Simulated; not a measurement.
# Electron–phonon scattering in NbGePd in the AlB2 type

How good a conductor is NbGePd in the AlB2 type when only phonons scatter, and how much computing does the answer need?

Calculated with an electronic-structure code; DFT PBE, scalar-relativistic, plane waves, PAW; PAW set soft_1.

The structure was built from a prototype and need not be the compound's stable phase.

### 1. The structure

The structure is hexagonal, space group P-6m2 (No. 187). The conventional cell has a = 3.932 Å, b = 3.932 Å, c = 4.129 Å, α = 90.00°, β = 90.00°, γ = 120.00°. Nearest to Nb lie 6 Ge at 3.07 Å and 6 Pd at 3.07 Å. Nearest to Ge lie 3 Pd at 2.27 Å and 6 Nb at 3.07 Å. Nearest to Pd lie 3 Ge at 2.27 Å and 6 Nb at 3.07 Å. Farther neighbours are not listed.

### 2. Relaxing cell and atoms

Lattice constant and positions set the bands and the force constants, so the cell is relaxed first.

input.yaml reads:

```yaml
crystal:
  lattice:
    - [3.93213, 0.0, 0.0]
    - [-1.96606, 3.40532, 0.0]
    - [0.0, 0.0, 4.12874]
  atoms:
    - { symbol: Nb, position: [0.0, 0.0, 0.0] }
    - { symbol: Ge, position: [0.33333333, 0.66666667, 0.5] }
    - { symbol: Pd, position: [0.66666667, 0.33333333, 0.5] }
kpoints:
  mp_grid: { grid: [9, 9, 8] }
hamiltonian:
  xc: pbe
  pseudopotentials: { kind: paw, paw: { folder: soft_1 } }
scf:
  occupations: { method: gaussian, width: 0.1 }
output:
  forces: true
  stress: true
  eigenvalues: true
relax:
  adjacent_minimum: "off"
  f_tol: 0.005
  max_steps: 80
  cell: { stress_tol: 0.05 }
```

Run with:

```bash
> dft run input.yaml --threads 4 --pin off --max-ram 12288MiB --backend cpu --events-out ev --progress --plain --runs-dir out
```

Numbers of over 12 decimals in the logs are rounded to 6 here.

Output:

```text
Engine: dft, aarch64-unknown-linux-gnu
Pseudopotentials: kind: paw
Pseudopotential: Nb, paw, valence charge 13, recommended cutoff 420 eV (normal), soft_1/Nb.paw
Pseudopotential: Ge, paw, valence charge 14, recommended cutoff 420 eV (normal), soft_1/Ge.paw
Pseudopotential: Pd, paw, valence charge 18, recommended cutoff 420 eV (normal), soft_1/Pd.paw
Functional definition: PBE
  parameter kappa = 0.804
  parameter beta = 0.066725
  exchange = pbe_x(kappa = kappa, mu = beta*pi^2/3)
  correlation = pbe_c(beta = beta)
Crystal: 3 atoms, lattice volume = 55.284 Å³
Basis set: ecut = 420 eV, 1105 PW (Γ), exchange–correlation on 54×54×60 points (8 copies of the dense FFT grid, shifted against one another)
Bands: 27, of which v1, the nominal top of the filled ones, is band 23 counted from 1 (22 counted from 0)
Symmetry: 12 space group operations
Space group: P-6m2 (ITA 187), of the structure as read, at distance tolerance 3.8e-5 Å
k-points: 60 of 648 (time reversal used)
Non-local potential: Nb, projectors of the file, l = 0: 3, l = 1: 2, l = 2: 2, l = 3: 1
Non-local potential: Ge, projectors of the file, l = 0: 2, l = 1: 2, l = 2: 3, l = 3: 1
Non-local potential: Pd, projectors of the file, l = 0: 2, l = 1: 2, l = 2: 2, l = 3: 1
PAW form: soft (Blöchl's): semilocal exchange-correlation on the pseudo side does not see the compensation charge
PAW one-centre angular grid: Nb, 590 points (default); XC on 64 Gauss nodes
PAW one-centre angular grid: Ge, 590 points (default); XC on 64 Gauss nodes
PAW one-centre angular grid: Pd, 590 points (default); XC on 64 Gauss nodes
Initial density: superposition of atomic densities (chi_scale 0.1, normalization cell, long waves kept (reshape's long-wave potential 0.00 eV rms))
Initial wavefunctions: pseudopotential atomic-orbital guess
Functional: x = pbe(κ = 0.804, μ = 0.219515), c = pbe(β = 0.066725)
SCF iter   1: F=—  HF=-15827.166098 eV  |F-HF|=—  |Δ(HF+E_count)|=         —  Δρ=2.79e-1  dr2=7.24e1  ethr=3.10e-3  ⟨swp⟩=5.0  Hψ=5715  notcnv=0
preconditioner: auto → Kerker (q_TF=auto, 2.636 Å⁻¹)  [metal: Δε(μ)=0.007 eV  Ē_g=12.733 eV  σ=0.100 eV  W_gap=0.04  n_scr=20 (ndim 8)  ℏωp=26.9 eV  f_vac=0.000  D(μ)=5.30/eV (n_scr^D=70)]
SCF iter   2: F=—  HF=-15821.897580 eV  |F-HF|=—  |Δ(HF+E_count)|=    5.27e0  Δρ=1.31e-1  dr2=1.75e1  ethr=3.10e-3  ⟨swp⟩=3.0  Hψ=3853  notcnv=0  defer=2
SCF iter   3: F=—  HF=-15820.194425 eV  |F-HF|=—  |Δ(HF+E_count)|=    1.70e0  Δρ=3.71e-2  dr2=1.92e0  ethr=3.10e-3  ⟨swp⟩=2.1  Hψ=2759  notcnv=0  defer=2
SCF iter   4: F=—  HF=-15819.953428 eV  |F-HF|=—  |Δ(HF+E_count)|=   2.41e-1  Δρ=1.01e-2  dr2=1.35e-1  ethr=3.10e-3  ⟨swp⟩=2.0  Hψ=2220  notcnv=0  defer=2
SCF iter   5: F=—  HF=-15819.942241 eV  |F-HF|=—  |Δ(HF+E_count)|=   1.12e-2  Δρ=3.80e-3  dr2=1.25e-2  ethr=2.99e-4  ⟨swp⟩=2.0  Hψ=2951  notcnv=0  defer=3
SCF iter   6: F=—  HF=-15819.931586 eV  |F-HF|=—  |Δ(HF+E_count)|=   1.07e-2  Δρ=1.84e-3  dr2=5.31e-3  ethr=2.77e-5  ⟨swp⟩=2.0  Hψ=2194  notcnv=0  defer=3
SCF iter   7: F=—  HF=-15819.930720 eV  |F-HF|=—  |Δ(HF+E_count)|=   8.65e-4  Δρ=4.29e-4  dr2=7.25e-5  ethr=1.18e-5  ⟨swp⟩=2.0  Hψ=1890  notcnv=0  defer=3
SCF iter   8: F=—  HF=-15819.930719 eV  |F-HF|=—  |Δ(HF+E_count)|=   1.13e-6  Δρ=1.01e-4  dr2=6.49e-6  ethr=1.61e-7  ⟨swp⟩=2.1  Hψ=2248  notcnv=0  defer=3
SCF iter   9: F=—  HF=-15819.930718 eV  |F-HF|=—  |Δ(HF+E_count)|=   1.04e-6  Δρ=3.04e-5  dr2=7.96e-7  ethr=1.44e-8  ⟨swp⟩=2.0  Hψ=2186  notcnv=0  defer=3
SCF iter  10: F=-15819.930718 eV  HF=-15819.930718 eV  |F-HF|=7.41e-8  |Δ(HF+E_count)|=   3.89e-8  Δρ=9.78e-6  dr2=9.89e-8  ethr=2.22e-10  ⟨swp⟩=5.1  Hψ=6817  notcnv=0
SCF 1 converged in 10 iterations: F = -15819.930718 eV  dr2 = 9.89e-8
  greatest PAW one-centre occupation: 0.999 electrons in one spin orbital (limit 2), on the Pd atom at site 2 (counted from 0), in its partial waves of l = 0
relax step   1: F+E_penalty+E_count = -15819.93071803 eV  Δ(F+E_penalty+E_count) = +0.000e0 eV  max|allowed force component| = 2.220e-16 eV/Å  Δτ_max = 0.0000 Å  P = -1.162 GPa  Ω = 55.284 Å³  (10 SCF iters, dr2 threshold 1.00e-7 eV, accepted)
Crystal: 3 atoms, lattice volume = 53.932 Å³
Basis set: ecut = 420 eV, 1057 PW (Γ), exchange–correlation on 54×54×60 points (8 copies of the dense FFT grid, shifted against one another)
Initial density: handed on by an earlier stage of this run
Initial wavefunctions: those handed on with the density
iter 1 solved again at ethr=6.57e-5 eV; its pass at ethr=3.10e-3 eV (dr2=2.96e-2 eV) is discarded
SCF iter   1: F=—  HF=-15820.307069 eV  |F-HF|=—  |Δ(HF+E_count)|=         —  Δρ=6.59e-3  dr2=2.91e-2  ethr=6.57e-5  ⟨swp⟩=1.3  Hψ=7922  notcnv=0
preconditioner: auto → Kerker (q_TF=auto, 2.647 Å⁻¹)  [metal: Δε(μ)=0.039 eV  Ē_g=12.833 eV  σ=0.100 eV  W_gap=0.22  n_scr=20 (ndim 8)  ℏωp=27.2 eV  f_vac=0.000  D(μ)=2.33/eV (n_scr^D=20)]
SCF iter   2: F=—  HF=-15820.303418 eV  |F-HF|=—  |Δ(HF+E_count)|=   3.65e-3  Δρ=3.28e-3  dr2=6.95e-3  ethr=6.47e-5  ⟨swp⟩=1.1  Hψ=1630  notcnv=0
SCF iter   3: F=—  HF=-15820.302269 eV  |F-HF|=—  |Δ(HF+E_count)|=   1.15e-3  Δρ=7.78e-4  dr2=4.08e-4  ethr=1.54e-5  ⟨swp⟩=2.0  Hψ=1988  notcnv=0
SCF iter   4: F=—  HF=-15820.302212 eV  |F-HF|=—  |Δ(HF+E_count)|=   5.68e-5  Δρ=1.81e-4  dr2=2.20e-5  ethr=9.06e-7  ⟨swp⟩=2.0  Hψ=2475  notcnv=0
SCF iter   5: F=—  HF=-15820.302175 eV  |F-HF|=—  |Δ(HF+E_count)|=   3.73e-5  Δρ=8.19e-5  dr2=4.26e-6  ethr=4.89e-8  ⟨swp⟩=2.0  Hψ=2476  notcnv=0
SCF iter   6: F=—  HF=-15820.302172 eV  |F-HF|=—  |Δ(HF+E_count)|=   2.84e-6  Δρ=3.23e-5  dr2=8.13e-7  ethr=9.46e-9  ⟨swp⟩=2.1  Hψ=2386  notcnv=0
SCF iter   7: F=-15820.302172 eV  HF=-15820.302172 eV  |F-HF|=3.06e-9  |Δ(HF+E_count)|=   1.01e-7  Δρ=6.87e-6  dr2=3.11e-8  ethr=6.67e-10  ⟨swp⟩=4.0  Hψ=5171  notcnv=0
SCF 2 converged in 7 iterations: F = -15820.302172 eV  dr2 = 3.11e-8
relax step   2: F+E_penalty+E_count = -15820.30217179 eV  Δ(F+E_penalty+E_count) = -3.715e-1 eV  max|allowed force component| = 1.912e-16 eV/Å  Δτ_max = 0.0000 Å  P = -1.237 GPa  Ω = 53.932 Å³  energy of the carried Pulay correction = +3.800e-4 eV  (7 SCF iters, dr2 threshold 3.00e-7 eV, accepted)
Crystal: 3 atoms, lattice volume = 52.565 Å³
Basis set: ecut = 420 eV, 1009 PW (Γ), exchange–correlation on 54×54×60 points (8 copies of the dense FFT grid, shifted against one another)
iter 1 solved again at ethr=1.11e-4 eV; its pass at ethr=3.10e-3 eV (dr2=5.00e-2 eV) is discarded
SCF iter   1: F=—  HF=-15820.614444 eV  |F-HF|=—  |Δ(HF+E_count)|=         —  Δρ=7.72e-3  dr2=5.02e-2  ethr=1.11e-4  ⟨swp⟩=1.0  Hψ=7929  notcnv=0
[...]
[... from here on, the SCF cycles and remarks between the steps are left out ...]
relax step   4: F+E_penalty+E_count = -15820.84556956 eV  Δ(F+E_penalty+E_count) = -2.391e-1 eV  max|allowed force component| = 9.869e-17 eV/Å  Δτ_max = 0.0000 Å  P = +0.016 GPa  Ω = 51.074 Å³  energy of the carried Pulay correction = +1.228e-3 eV  (7 SCF iters, dr2 threshold 3.00e-7 eV, accepted)
relax step   5: F+E_penalty+E_count = -15821.07629207 eV  Δ(F+E_penalty+E_count) = -2.307e-1 eV  max|allowed force component| = 2.529e-16 eV/Å  Δτ_max = 0.0000 Å  P = -0.195 GPa  Ω = 50.009 Å³  energy of the carried Pulay correction = +1.542e-3 eV  (7 SCF iters, dr2 threshold 3.00e-7 eV, accepted)
relax step   6: F+E_penalty+E_count = -15821.29244969 eV  Δ(F+E_penalty+E_count) = -2.162e-1 eV  max|allowed force component| = 7.401e-17 eV/Å  Δτ_max = 0.0000 Å  P = +1.395 GPa  Ω = 48.588 Å³  energy of the carried Pulay correction = +1.993e-3 eV  (7 SCF iters, dr2 threshold 3.00e-7 eV, accepted)
relax step   7: F+E_penalty+E_count = -15821.39847167 eV  Δ(F+E_penalty+E_count) = -1.060e-1 eV  max|allowed force component| = 6.476e-17 eV/Å  Δτ_max = 0.0000 Å  P = -0.422 GPa  Ω = 48.328 Å³  energy of the carried Pulay correction = +2.026e-3 eV  (6 SCF iters, dr2 threshold 3.00e-7 eV, accepted)
relax step   8: F+E_penalty+E_count = -15821.40072835 eV  Δ(F+E_penalty+E_count) = -2.257e-3 eV  max|allowed force component| = 1.203e-16 eV/Å  Δτ_max = 0.0000 Å  P = -0.055 GPa  Ω = 48.279 Å³  energy of the carried Pulay correction = +2.049e-3 eV  (6 SCF iters, dr2 threshold 3.00e-7 eV, accepted)
relax step   9: F+E_penalty+E_count = -15821.40076282 eV  Δ(F+E_penalty+E_count) = -3.447e-5 eV  max|allowed force component| = 6.939e-17 eV/Å  Δτ_max = 0.0000 Å  P = +0.006 GPa  Ω = 48.269 Å³  energy of the carried Pulay correction = +2.054e-3 eV  (6 SCF iters, dr2 threshold 4.12e-8 eV, accepted)
relax step  10: F+E_penalty+E_count = -15821.40479254 eV  Δ(F+E_penalty+E_count) = -4.030e-3 eV  max|allowed force component| = 6.630e-17 eV/Å  Δτ_max = 0.0000 Å  P = +0.155 GPa  Ω = 48.269 Å³  stress off target by 2.51e-1 GPa  SCF on the basis re-selected at this cell (its energy is not comparable with the rows above)  (7 SCF iters)
relax step  11: F+E_penalty+E_count = -15821.40484311 eV  Δ(F+E_penalty+E_count) = -5.057e-5 eV  max|allowed force component| = 1.234e-16 eV/Å  Δτ_max = 0.0000 Å  P = +0.000 GPa  Ω = 48.305 Å³  energy of the carried Pulay correction = -1.376e-5 eV  (6 SCF iters, dr2 threshold 1.57e-7 eV, accepted)
iter 1 solved again at ethr=1.20e-8 eV; its pass at ethr=3.10e-3 eV (dr2=5.42e-6 eV) is discarded
SCF iter   1: F=—  HF=-15821.404842 eV  |F-HF|=—  |Δ(HF+E_count)|=         —  Δρ=4.44e-5  dr2=2.03e-8  ethr=1.20e-8  ⟨swp⟩=3.5  Hψ=10667  notcnv=0
SCF iter   2: F=—  HF=-15821.404854 eV  |F-HF|=—  |Δ(HF+E_count)|=   1.29e-5  Δρ=2.22e-5  dr2=5.03e-9  ethr=4.50e-11  ⟨swp⟩=2.0  Hψ=2781  notcnv=0
SCF iter   3: F=—  HF=-15821.404855 eV  |F-HF|=—  |Δ(HF+E_count)|=   6.12e-7  Δρ=1.14e-6  dr2=2.56e-10  ethr=1.12e-11  ⟨swp⟩=1.0  Hψ=1620  notcnv=0
iter 4 did not close the SCF: its close was put off for the readings that it lacked (scf_convergence_deferred on its scf_iter line)
SCF iter   4: F=-15821.404855 eV  HF=-15821.404855 eV  |F-HF|=3.64e-12  |Δ(HF+E_count)|=  7.53e-10  Δρ=1.76e-7  dr2=6.40e-12  ethr=1.00e-12  ⟨swp⟩=2.0  Hψ=2363  notcnv=0
iter 5 did not close the SCF: its close was put off for the readings that it lacked (scf_convergence_deferred on its scf_iter line)
SCF iter   5: F=-15821.404855 eV  HF=-15821.404855 eV  |F-HF|=3.64e-12  |Δ(HF+E_count)|=    0.00e0  Δρ=9.47e-8  dr2=1.95e-12  ethr=1.00e-12  ⟨swp⟩=1.0  Hψ=1620  notcnv=0
iter 6 did not close the SCF: its close was put off for the readings that it lacked (scf_convergence_deferred on its scf_iter line)
SCF iter   6: F=-15821.404855 eV  HF=-15821.404855 eV  |F-HF|=1.82e-12  |Δ(HF+E_count)|=  1.82e-12  Δρ=3.10e-8  dr2=2.20e-13  ethr=1.00e-12  ⟨swp⟩=1.0  Hψ=1620  notcnv=0
iter 7 did not close the SCF: its close was put off for the readings that it lacked (scf_convergence_deferred on its scf_iter line)
SCF iter   7: F=-15821.404855 eV  HF=-15821.404855 eV  |F-HF|=0.00e0  |Δ(HF+E_count)|=  1.82e-12  Δρ=3.46e-9  dr2=3.59e-15  ethr=1.00e-12  ⟨swp⟩=1.0  Hψ=1620  notcnv=0
SCF iter   8: F=-15821.404855 eV  HF=-15821.404855 eV  |F-HF|=1.82e-12  |Δ(HF+E_count)|=  3.64e-12  Δρ=6.00e-10  dr2=9.80e-17  ethr=1.00e-12  ⟨swp⟩=2.0  Hψ=4426  notcnv=0
SCF 12 converged in 8 iterations: F = -15821.404855 eV  dr2 = 9.80e-17
relax step  12: F+E_penalty+E_count = -15821.40485507 eV  Δ(F+E_penalty+E_count) = -1.196e-5 eV  max|allowed force component| = 1.357e-16 eV/Å  Δτ_max = 0.0000 Å  P = -0.000 GPa  Ω = 48.305 Å³  stress off target by 1.33e-2 GPa  SCF on the basis re-selected at this cell (its energy is not comparable with the rows above)  (8 SCF iters)
basis re-selected at this cell: Δ(F+E_penalty+E_count) = -1.196e-5 eV, ΔP = -0.000 GPa vs the last step (what re-selecting the basis moved, of the pressure what is left beyond the Pulay correction that the steps carried, after the strain that the cell walked since its last selection, with what the two solves' SCF thresholds leave and, on support functions, any second-order correction that the steps lacked; it is no m [...]
SCF converged after 8 iterations
Free energy (F): -15821.404855 eV
Harris-Foulkes:  -15821.404855 eV  (|F-HF|=1.82e-12)
Internal energy: -15821.390812 eV  (E = F + TS)
E sigma→0 (E₀):  -15821.397833 eV
Entropy (-TS):   -0.014043 eV (-4.681 meV/atom)
Fermi energy:    17.868152 eV
--- Per-component energies (eV) ---
  E_band       = -296.723508
  E_kinetic    = 913.501329
  E_local      = -4483.842994  (includes V_loc(G=0)·N_el)
  E_nonlocal   = 682.766944
  E_hartree    = 1934.577794
  E_xc         = -376.781834
  E_vxc        = -442.317499  (∫ρ·V_xc dr)
  E_paw        = -8906.576411  (= ΣΔE_a)
  E_vpaw       = -835.987167  (= ΣTr[D̂ρ^β])
  E_aug_tail   = 0.000290  (compensation charges beyond the density's cutoff)
  E_ewald      = -5585.035931
  E_smearing   = -0.014043  (= −TS)
  E_closure    = 0.000000  (closes the sum)
  Σ components = -15821.404855   (vs F -15821.404855, Δ=0.00e0)
--- Forces (eV/Å), atoms counted from 1 ---
  atom   1  Nb    -0.00000000     0.00000000     0.00000000
  atom   2  Ge    -0.00000000     0.00000000     0.00000000
  atom   3  Pd     0.00000000    -0.00000000    -0.00000000
  max |Σ_I F_I| component: 2.04e-16 eV/Å
--- Stress (GPa, compression-positive) ---
        0.006557       0.000000       0.000000
        0.000000       0.006557       0.000000
        0.000000      -0.000000      -0.013349
  P = ⅓ Tr σ = -0.0001 GPa (-0.001 kbar)
--- Band table (eV; the first three rows and the last of 60) ---
  k-point 0: bands = [... 19 lower, 15.5680, 15.6336, 15.6336, 19.2621, 19.8097, 19.8097, 22.0157, 22.0157]
  k-point 1: bands = [... 19 lower, 16.0798, 16.0798, 16.0820, 19.1501, 19.1501, 19.3265, 21.1126, 22.8157]
  k-point 2: bands = [... 19 lower, 16.8233, 16.8233, 17.0253, 18.3769, 18.3769, 18.8930, 20.1184, 22.5978]
  k-point 59: bands = [... 19 lower, 15.1079, 16.3368, 16.8907, 16.9855, 19.5447, 19.9639, 20.1388, 20.5363]
--- Relaxed structure (10 steps of the walk, 10 accepted, 2 SCFs on fresh bases) ---
  F+E_penalty+E_count = -15821.40485507 eV   max|allowed force component| = 1.357e-16 eV/Å   (the final SCF, on the basis selected at the relaxed cell)
  cell:  # Å, volume = 48.3045 Å³
    - [4.356945, -3.198629110013998e-6, -1.311828809306465e-17]
    - [-2.178470, 3.773227, 6.5591357060802614e-18]
    - [-1.377422321669304e-17, 0, 2.938278]
  atoms:
    - { symbol: Nb, position: [0, 0, 0] }
    - { symbol: Ge, position: [0.333333, 0.666667, 0.500000] }
    - { symbol: Pd, position: [0.666667, 0.333333, 0.500000] }
```

It took 26 s on 4 threads of Arm Neoverse V2, shared host; peak memory 0.47 GiB.

Relaxation path:

```tsv
step	energy less that of the first step (eV)	largest force component (eV/Å)	pressure (GPa)	volume (Å³)
1	0.0000	0.0000	-1.16	55.28
2	-0.3715	0.0000	-1.24	53.93
3	-0.6758	0.0000	-0.99	52.56
4	-0.9149	0.0000	0.02	51.07
5	-1.1456	0.0000	-0.20	50.01
6	-1.3617	0.0000	1.39	48.59
7	-1.4678	0.0000	-0.42	48.33
8	-1.4700	0.0000	-0.06	48.28
9	-1.4700	0.0000	0.01	48.27
10*	-1.4741	0.0000	0.16	48.27
11	-1.4741	0.0000	0.00	48.30
12*	-1.4741	0.0000	0.00	48.30
```

Relaxation steps marked * repeat the geometry before them on a plane-wave basis chosen anew for their cell, so energy and pressure can jump there.

Forces are held to the 12 operations that the run works with; a distortion that breaks them can't arise in this run.

```tsv
cell as run	before	after	change
a (Å)	3.932	4.357	+10.8 %
b (Å)	3.932	4.357	+10.8 %
c (Å)	4.129	2.938	-28.8 %
volume (Å³/atom)	18.43	16.10	-12.6 %
```

The relaxed structure:

```cif
data_structure
_symmetry_space_group_name_H-M 'P 1'
_symmetry_Int_Tables_number 1
_cell_length_a 4.3569
_cell_length_b 4.3569
_cell_length_c 2.9383
_cell_angle_alpha 90.000
_cell_angle_beta 90.000
_cell_angle_gamma 120.000
_cell_volume 48.30
loop_
_atom_site_label
_atom_site_type_symbol
_atom_site_fract_x
_atom_site_fract_y
_atom_site_fract_z
_atom_site_occupancy
Nb1 Nb 0.00000 0.00000 0.00000 1
Ge2 Ge 0.33333 0.66667 0.50000 1
Pd3 Pd 0.66667 0.33333 0.50000 1
```

Numbers from this step:

* pressure: -7.88e-5 GPa
* volume per atom: 16.10 Å³/atom
* metallic on mesh: yes
* gap on the k-mesh: 0 eV

The largest force is now zero by symmetry and the largest stress component 0.013 GPa.

### 3. Relaxation

The relaxation is repeated from the new cell as a check.

input.yaml, the sections that differ from step 2:

```yaml
crystal:
  lattice:
    - [4.3569451324, -3.1986e-06, 0.0]
    - [-2.1784697961, 3.7732267669, 0.0]
    - [0.0, 0.0, 2.9382776911]
  atoms:
    - { symbol: Nb, position: [0.0, 0.0, 0.0] }
    - { symbol: Ge, position: [0.3333333333, 0.6666666667, 0.5] }
    - { symbol: Pd, position: [0.6666666667, 0.3333333333, 0.5] }
kpoints:
  mp_grid: { grid: [9, 9, 10] }
# hamiltonian, scf, output, relax: as in step 2
```

Output:

```text
[the first part of the log is left out]
  E_vxc        = -442.343240  (∫ρ·V_xc dr)
  E_paw        = -8906.566201  (= ΣΔE_a)
  E_vpaw       = -835.973453  (= ΣTr[D̂ρ^β])
  E_aug_tail   = 0.000289  (compensation charges beyond the density's cutoff)
  E_ewald      = -5585.586469
  E_smearing   = -0.011671  (= −TS)
  E_closure    = -0.000000  (closes the sum)
  Σ components = -15821.408414   (vs F -15821.408414, Δ=0.00e0)
[...]
--- Stress (GPa, compression-positive) ---
        0.000021       0.000000      -0.000000
        0.000000       0.000021       0.000000
       -0.000000       0.000000       0.000049
  P = ⅓ Tr σ = 0.0000 GPa (0.000 kbar)
--- Band table (eV; the first three rows and the last of 72) ---
[...]
--- Relaxed structure (4 steps of the walk, 3 accepted, 1 SCFs on fresh bases) ---
[...]
cell:  # Å, volume = 48.2825 Å³
    - [4.354367, -3.196725151627205e-6, 0]
    - [-2.177181, 3.770994, 0]
    - [0, 0, 2.940415]
  atoms:
    - { symbol: Nb, position: [0, 0, 0] }
    - { symbol: Ge, position: [0.333333, 0.666667, 0.5] }
    - { symbol: Pd, position: [0.666667, 0.333333, 0.5] }
```

The job ended after 12 s (4 threads; peak memory 0.46 GiB; 44 s of CPU time).

Little changed from the start: no atom moved by 0.005 Å and no cell edge by 0.1 %.

This step gave:

| Property | Result |
| --- | --- |
| pressure | 3.05e-5 GPa |
| volume per atom | 16.09 Å³/atom |

The largest force is now zero by symmetry and the largest stress component 4.9e-5 GPa.

### 4. Relaxing tightly for phonons

No force is left; the cell is relaxed once more with another smearing and tight thresholds.

input.yaml, the sections that differ from step 3:

```yaml
crystal:
  lattice:
    - [4.3543668462, -3.1967e-06, 0.0]
    - [-2.1771806547, 3.7709939046, 0.0]
    - [0.0, 0.0, 2.9404152842]
  atoms:
    - { symbol: Nb, position: [0.0, 0.0, 0.0] }
    - { symbol: Ge, position: [0.3333333333, 0.6666666667, 0.5] }
    - { symbol: Pd, position: [0.6666666667, 0.3333333333, 0.5] }
scf:
  occupations: { method: methfessel_paxton, width: 0.2 }
relax:
  adjacent_minimum: "off"
  f_tol: 0.001
  max_steps: 60
  cell: { stress_tol: 0.01 }
# kpoints, hamiltonian, output: as in step 3
```

Output:

```text
[the first part of the log is left out]
  E_vxc        = -442.347835  (∫ρ·V_xc dr)
  E_paw        = -8906.562323  (= ΣΔE_a)
  E_vpaw       = -835.967251  (= ΣTr[D̂ρ^β])
  E_aug_tail   = 0.000289  (compensation charges beyond the density's cutoff)
  E_ewald      = -5585.717695
  E_smearing   = -0.003077  (= −TS)
  E_closure    = 0.000000  (closes the sum)
  Σ components = -15821.403417   (vs F -15821.403417, Δ=0.00e0)
[...]
--- Stress (GPa, compression-positive) ---
        0.000328       0.000000       0.000000
        0.000000       0.000328       0.000000
        0.000000       0.000000      -0.000096
  P = ⅓ Tr σ = 0.0002 GPa (0.002 kbar)
--- Band table (eV; the first three rows and the last of 72) ---
[...]
--- Relaxed structure (3 steps of the walk, 3 accepted, 1 SCFs on fresh bases) ---
[...]
cell:  # Å, volume = 48.2784 Å³
    - [4.354093, -3.1964852396476542e-6, 0]
    - [-2.177044, 3.770757, 0]
    - [0, 0, 2.940540]
  atoms:
    - { symbol: Nb, position: [0, 0, 0] }
    - { symbol: Ge, position: [0.333333, 0.666667, 0.5] }
    - { symbol: Pd, position: [0.666667, 0.333333, 0.5] }
```

Run time: 8.6 s. Hardware: 4 threads; peak memory 0.46 GiB; 32 s of CPU time.

Little changed from the start: no atom moved by 0.005 Å and no cell edge by 0.1 %.

This step gave:

| Item | Value |
| --- | --- |
| pressure | 1.86e-4 GPa |

The largest force is now zero by symmetry and the largest stress component 3.3e-4 GPa, small enough for phonons.

(Part 1 of 3 ends here.)

[Logs are printed without paths, hosts, clocks, repeated set-up lines and the standing remarks that a program may print on its own settings, such as how far it seeks lower states.]

[Hosts, paths, dates, database ids (printed as entryN), source tags and the programs' standing remarks are cut or masked in the printed files.]
